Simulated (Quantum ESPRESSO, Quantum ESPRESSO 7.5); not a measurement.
# ZrO2 (fluorite type): gap and tunnelling decay against the lattice constant

How does squeezing or stretching ZrO2 (fluorite type) change its quality as a tunnel barrier?

Main program and level: Quantum ESPRESSO 7.5; plane-wave DFT, PBE, GBRV ultrasoft pseudopotentials.

**1. The structure**

Symmetry: Fm-3m, No. 225, cubic system. The conventional cell has a = 4.813 Å, b = 4.813 Å, c = 4.813 Å, α = 90.00°, β = 90.00°, γ = 90.00°. Nearest to Zr lie 8 O at 2.08 Å. O has 4 Zr at 2.08 Å nearest. Farther neighbours and most contacts between anions are not listed.

**2. Self-consistent run, a = 4.813 Å**

pwcond needs a cell whose third axis lies along the current and stands perpendicular to the other two.

a0.scf.in reads:

```
&control
  prefix = 'a0.scf'
  outdir = './out'
  pseudo_dir = './pseudo'
  calculation = 'scf'
  tprnfor = .true.
/
&system
  ibrav = 0
  nat = 6
  ntyp = 2
  ecutwfc = 40
  ecutrho = 200
  occupations = 'fixed'
  nbnd = 28
/
&electrons
  conv_thr = 1e-09
  mixing_beta = 0.6
  electron_maxstep = 120
/
ATOMIC_SPECIES
  Zr  91.2240  zr_pbe_v1.uspp.F.UPF
  O   15.9990  o_pbe_v1.2.uspp.F.UPF
CELL_PARAMETERS angstrom
  3.40330493785085 0.00000000000000 0.00000000000000
  0.00000000000000 3.40330493785085 0.00000000000000
  0.00000000000000 0.00000000000000 4.81300000000000
ATOMIC_POSITIONS crystal
  Zr  0.000000000000 0.000000000000 0.000000000000
  O   0.500000000000 0.000000000000 0.250000000000
  O   0.000000000000 0.500000000000 0.250000000000
  Zr  0.500000000000 0.500000000000 0.500000000000
  O   0.500000000000 0.000000000000 0.750000000000
  O   0.000000000000 0.500000000000 0.750000000000
K_POINTS automatic
  6 6 6 0 0 0
```

Command:

```bash
OMP_NUM_THREADS=1 mpirun -n 4 pw.x -nk 4 -in a0.scf.in > a0.scf.out
```

What it wrote:

```text
Program PWSCF v.7.5 starts
[citation notice left out]

     Parallel version (MPI & OpenMP), running on       4 processor cores
     Number of MPI processes:                 4
     Threads/MPI process:                     1

     MPI processes distributed on     1 nodes
[...]
Current dimensions of program PWSCF are:
     Max number of different atomic species (ntypx) = 10
     Max number of k-points (npk) =  40000
     Max angular momentum in pseudopotentials (lmaxx) =  4
     Found identity + ( -0.5000 -0.5000 -0.5000) symmetry
     This is a supercell, fractional translations are disabled
     Message from routine setup:
     using ibrav=0 with symmetry is DISCOURAGED, use correct ibrav instead

     K-points division:     npool     =       4
     Subspace diagonalization in iterative solution of the eigenvalue problem:
     a serial algorithm will be used

     G-vector sticks info
     --------------------
     sticks:   dense  smooth     PW     G-vecs:    dense   smooth      PW
     Sum         665     517    169                18073    12809    2277

     Using Slab Decomposition

     bravais-lattice index     =            0
     lattice parameter (alat)  =       6.4313  a.u.
     unit-cell volume          =     376.1960 (a.u.)^3
     number of atoms/cell      =            6
     number of atomic types    =            2
     number of electrons       =        48.00
     number of Kohn-Sham states=           28
     kinetic-energy cutoff     =      40.0000  Ry
     charge density cutoff     =     200.0000  Ry
     scf convergence threshold =      1.0E-09
     mixing beta               =       0.6000
     number of iterations used =            8  plain     mixing
     Exchange-correlation= SLA  PW   PBE  PBE
                           (   1   4   3   4   0   0   0)

     celldm(1)=   6.431314  celldm(2)=   0.000000  celldm(3)=   0.000000
     celldm(4)=   0.000000  celldm(5)=   0.000000  celldm(6)=   0.000000

     crystal axes: (cart. coord. in units of alat)
               a(1) = (   1.000000   0.000000   0.000000 )
               a(2) = (   0.000000   1.000000   0.000000 )
               a(3) = (   0.000000   0.000000   1.414214 )

     reciprocal axes: (cart. coord. in units 2 pi/alat)
               b(1) = (  1.000000  0.000000  0.000000 )
               b(2) = (  0.000000  1.000000  0.000000 )
               b(3) = (  0.000000  0.000000  0.707107 )

     PseudoPot. # 1 for Zr read from file:
     ./pseudo/zr_pbe_v1.uspp.F.UPF
     Pseudo is Ultrasoft + core correction, Zval = 12.0
     Generated by new atomic code, or converted to UPF format
     Using radial grid of  887 points,  6 beta functions with:
                l(1) =   0
                l(2) =   0
                l(3) =   1
                l(4) =   1
                l(5) =   2
                l(6) =   2
     Q(r) pseudized with  6 coefficients,  rinner =    1.200   1.200   1.200
                                                       1.200   1.200

     PseudoPot. # 2 for O  read from file:
     ./pseudo/o_pbe_v1.2.uspp.F.UPF
     Pseudo is Ultrasoft + core correction, Zval =  6.0
     Generated by new atomic code, or converted to UPF format
     Using radial grid of  737 points,  5 beta functions with:
                l(1) =   0
                l(2) =   0
                l(3) =   1
                l(4) =   1
                l(5) =   2
     Q(r) pseudized with  8 coefficients,  rinner =    0.900   0.900   0.900
                                                       0.900   0.900

     atomic species   valence    mass     pseudopotential
     Zr               12.00    91.22400     Zr( 1.00)
     O                 6.00    15.99900     O ( 1.00)

     16 Sym. Ops., with inversion, found

   Cartesian axes

     site n.     atom                  positions (alat units)
         1        Zr     tau(   1) = (   0.0000000   0.0000000   0.0000000  )
         2        O      tau(   2) = (   0.5000000   0.0000000   0.3535534  )
         3        O      tau(   3) = (   0.0000000   0.5000000   0.3535534  )
         4        Zr     tau(   4) = (   0.5000000   0.5000000   0.7071068  )
         5        O      tau(   5) = (   0.5000000   0.0000000   1.0606602  )
         6        O      tau(   6) = (   0.0000000   0.5000000   1.0606602  )

     number of k points=    40
                       cart. coord. in units 2pi/alat
        k(    1) = (   0.0000000   0.0000000   0.0000000), wk =   0.0092593
        k(    2) = (   0.0000000   0.0000000   0.1178511), wk =   0.0185185
        k(    3) = (   0.0000000   0.0000000   0.2357023), wk =   0.0185185
        k(    4) = (   0.0000000   0.0000000  -0.3535534), wk =   0.0092593
        k(    5) = (   0.0000000   0.1666667   0.0000000), wk =   0.0370370
        k(    6) = (   0.0000000   0.1666667   0.1178511), wk =   0.0740741
        k(    7) = (   0.0000000   0.1666667   0.2357023), wk =   0.0740741
        k(    8) = (   0.0000000   0.1666667  -0.3535534), wk =   0.0370370
        k(    9) = (   0.0000000   0.3333333   0.0000000), wk =   0.0370370
        k(   10) = (   0.0000000   0.3333333   0.1178511), wk =   0.0740741
[...]
k(   40) = (  -0.5000000  -0.5000000  -0.3535534), wk =   0.0092593

     Dense  grid:    18073 G-vectors     FFT dimensions: (  30,  30,  45)

     Smooth grid:    12809 G-vectors     FFT dimensions: (  25,  25,  40)

     Estimated max dynamical RAM per process >      36.45 MB

     Estimated total dynamical RAM >     132.58 MB

     Check: negative core charge=   -0.000004

     Initial potential from superposition of free atoms

     starting charge      47.9957, renormalised to      48.0000

     negative rho (up, down):  1.245E-01 0.000E+00
     Starting wfcs are   42 randomized atomic wfcs

     total cpu time spent up to now is        1.0 secs

     per-process dynamical memory:    28.1 Mb

     Self-consistent Calculation

     iteration #  1     ecut=    40.00 Ry     beta= 0.60
     Davidson diagonalization with overlap
     ethr =  1.00E-02,  avg # of iterations =  2.0

     negative rho (up, down):  1.298E-01 0.000E+00

     total cpu time spent up to now is        1.4 secs

     total energy              =    -327.35340537 Ry
     estimated scf accuracy    <       2.19466006 Ry

     iteration #  2     ecut=    40.00 Ry     beta= 0.60
[...]
negative rho (up, down):  1.317E-01 0.000E+00

[...]
total energy              =    -327.94360217 Ry
     estimated scf accuracy    <       1.54500830 Ry

     iteration #  3     ecut=    40.00 Ry     beta= 0.60
[...]
negative rho (up, down):  1.336E-01 0.000E+00

[...]
total energy              =    -328.25652277 Ry
     estimated scf accuracy    <       0.01161082 Ry

     iteration #  4     ecut=    40.00 Ry     beta= 0.60
[...]
negative rho (up, down):  1.343E-01 0.000E+00

[...]
total energy              =    -328.26120922 Ry
     estimated scf accuracy    <       0.01252129 Ry

     iteration #  5     ecut=    40.00 Ry     beta= 0.60
[...]
negative rho (up, down):  1.351E-01 0.000E+00

[...]
total energy              =    -328.26366206 Ry
     estimated scf accuracy    <       0.00006657 Ry

     iteration #  6     ecut=    40.00 Ry     beta= 0.60
[...]
negative rho (up, down):  1.349E-01 0.000E+00

[...]
total energy              =    -328.26365144 Ry
     estimated scf accuracy    <       0.00061681 Ry

     iteration #  7     ecut=    40.00 Ry     beta= 0.60
[...]
negative rho (up, down):  1.348E-01 0.000E+00

[...]
total energy              =    -328.26375950 Ry
     estimated scf accuracy    <       0.00000275 Ry

     iteration #  8     ecut=    40.00 Ry     beta= 0.60
[...]
negative rho (up, down):  1.349E-01 0.000E+00

[...]
total energy              =    -328.26375998 Ry
     estimated scf accuracy    <       0.00000446 Ry

     iteration #  9     ecut=    40.00 Ry     beta= 0.60
[...]
negative rho (up, down):  1.349E-01 0.000E+00

[...]
total energy              =    -328.26376123 Ry
     estimated scf accuracy    <       0.00000013 Ry

     iteration # 10     ecut=    40.00 Ry     beta= 0.60
[...]
negative rho (up, down):  1.349E-01 0.000E+00

[...]
total energy              =    -328.26376094 Ry
     estimated scf accuracy    <       0.00000080 Ry

     iteration # 11     ecut=    40.00 Ry     beta= 0.60
[...]
negative rho (up, down):  1.349E-01 0.000E+00

[...]
total energy              =    -328.26376107 Ry
     estimated scf accuracy    <       0.00000001 Ry

     iteration # 12     ecut=    40.00 Ry     beta= 0.60
[...]
negative rho (up, down):  1.349E-01 0.000E+00

[...]
total energy              =    -328.26376106 Ry
     estimated scf accuracy    <          6.7E-09 Ry

     iteration # 13     ecut=    40.00 Ry     beta= 0.60
[...]
negative rho (up, down):  1.349E-01 0.000E+00

[...]
End of self-consistent calculation

          k = 0.0000 0.0000 0.0000 (  1611 PWs)   bands (ev):

   -32.1358 -31.9842 -11.4613 -10.3064 -10.3064  -9.9519  -9.9519  -9.9519
    -3.7676  -2.3011  -0.5824  -0.4522   8.2474   8.9219   8.9219   8.9219
    11.8467  11.8467  13.4369  13.4369  14.6140  14.6140  14.6140  15.2091
    19.0114  19.0114  19.6375  20.8791

          k = 0.0000 0.0000 0.1179 (  1610 PWs)   bands (ev):

   -32.1257 -31.9945 -11.3825 -10.2834 -10.2834 -10.0873  -9.9763  -9.9763
    -3.5370  -2.2107  -0.7342  -0.6922   8.5825   9.0369   9.0369   9.2813
    11.3983  11.3983  13.8192  13.8192  13.8964  14.6077  14.6527  14.6527
    19.1108  19.3886  19.7682  20.7175

          k = 0.0000 0.0000 0.2357 (  1618 PWs)   bands (ev):

   -32.0982 -32.0225 -11.1558 -10.4210 -10.2199 -10.2199 -10.0427 -10.0427
    -2.9305  -1.9507  -1.3163  -1.1112   9.3763   9.3763   9.5045  10.2651
    10.6299  10.6299  12.4087  13.2301  14.3620  14.3620  14.7160  14.7160
    19.3971  19.9683  20.0595  20.3127

          k = 0.0000 0.0000-0.3536 (  1634 PWs)   bands (ev):

   -32.0605 -32.0605 -10.8138 -10.8137 -10.1321 -10.1321 -10.1321 -10.1321
    -2.1275  -2.1275  -1.5590  -1.5590   9.9213   9.9213   9.9213   9.9213
    10.8435  10.8436  11.6648  11.6648  14.6655  14.6655  14.6655  14.6655
    19.8264  19.8264  20.2210  20.2210

          k = 0.0000 0.1667 0.0000 (  1615 PWs)   bands (ev):

   -32.1164 -31.9848 -11.3320 -10.5105 -10.2742 -10.2310 -10.0057  -9.9667
    -3.3379  -2.0523  -0.8556  -0.6593   8.6293   9.1323   9.1529   9.6051
    11.4730  11.8305  13.0228  13.6733  13.9619  13.9858  14.6897  15.0559
    19.3121  19.6049  19.8699  20.8850

          k = 0.0000 0.1667 0.1179 (  1604 PWs)   bands (ev):

   -32.1076 -31.9937 -11.2845 -10.4623 -10.3714 -10.2541  -9.9878  -9.9878
    -3.1761  -2.0016  -0.9425  -0.8423   8.9225   9.2406   9.2406   9.8904
    11.2487  11.3388  13.4795  13.8381  14.0063  14.0714  14.0714  14.5260
    19.6321  19.6321  19.9679  20.6823

[...]
highest occupied, lowest unoccupied level (ev):    15.2091   19.0114

!    total energy              =    -328.26376106 Ry
     estimated scf accuracy    <          8.0E-10 Ry

     The total energy is the sum of the following terms:
     one-electron contribution =     -25.58518380 Ry
     hartree contribution      =      49.20986308 Ry
     xc contribution           =     -66.08029378 Ry
     ewald contribution        =    -285.80814656 Ry

     convergence has been achieved in  13 iterations

     negative rho (up, down):  1.349E-01 0.000E+00

     Forces acting on atoms (cartesian axes, Ry/au):

     atom    1 type  1   force =     0.00000000    0.00000000    0.00000000
     atom    2 type  2   force =     0.00000000    0.00000000    0.00000376
     atom    3 type  2   force =     0.00000000    0.00000000    0.00000376
     atom    4 type  1   force =     0.00000000    0.00000000    0.00000000
     atom    5 type  2   force =     0.00000000    0.00000000   -0.00000376
     atom    6 type  2   force =     0.00000000    0.00000000   -0.00000376

     Total force =     0.000008     Total SCF correction =     0.000004
     SCF correction compared to forces is large: reduce conv_thr to get better values

[...]
=------------------------------------------------------------------------------=
   JOB DONE.
=------------------------------------------------------------------------------=
```

It took 8.5 s on 4 MPI ranks of Intel Xeon Platinum 8488C (Sapphire Rapids), shared host; peak memory 0.33 GiB.

This step gave:

- free energy: -4466.2560 eV
- valence top, on the run's zero: 15.21 eV
- conduction bottom, on the run's zero: 19.01 eV
- gap by band count: 3.802 eV

(Continued in part 2 of 5.)

[Logs are printed without paths, hosts, clocks, repeated set-up lines and the standing remarks that a program may print on its own settings, such as how far it seeks lower states.]

[Hosts, paths, dates, database ids (printed as entryN), source tags and the programs' standing remarks are cut or masked in the printed files.]

[Maps of the electrostatic potential energy from the unnamed code leave out the sawtooth potential of an applied field or a dipole correction, so their vacuum need not be flat; planar profiles and work functions include it.]
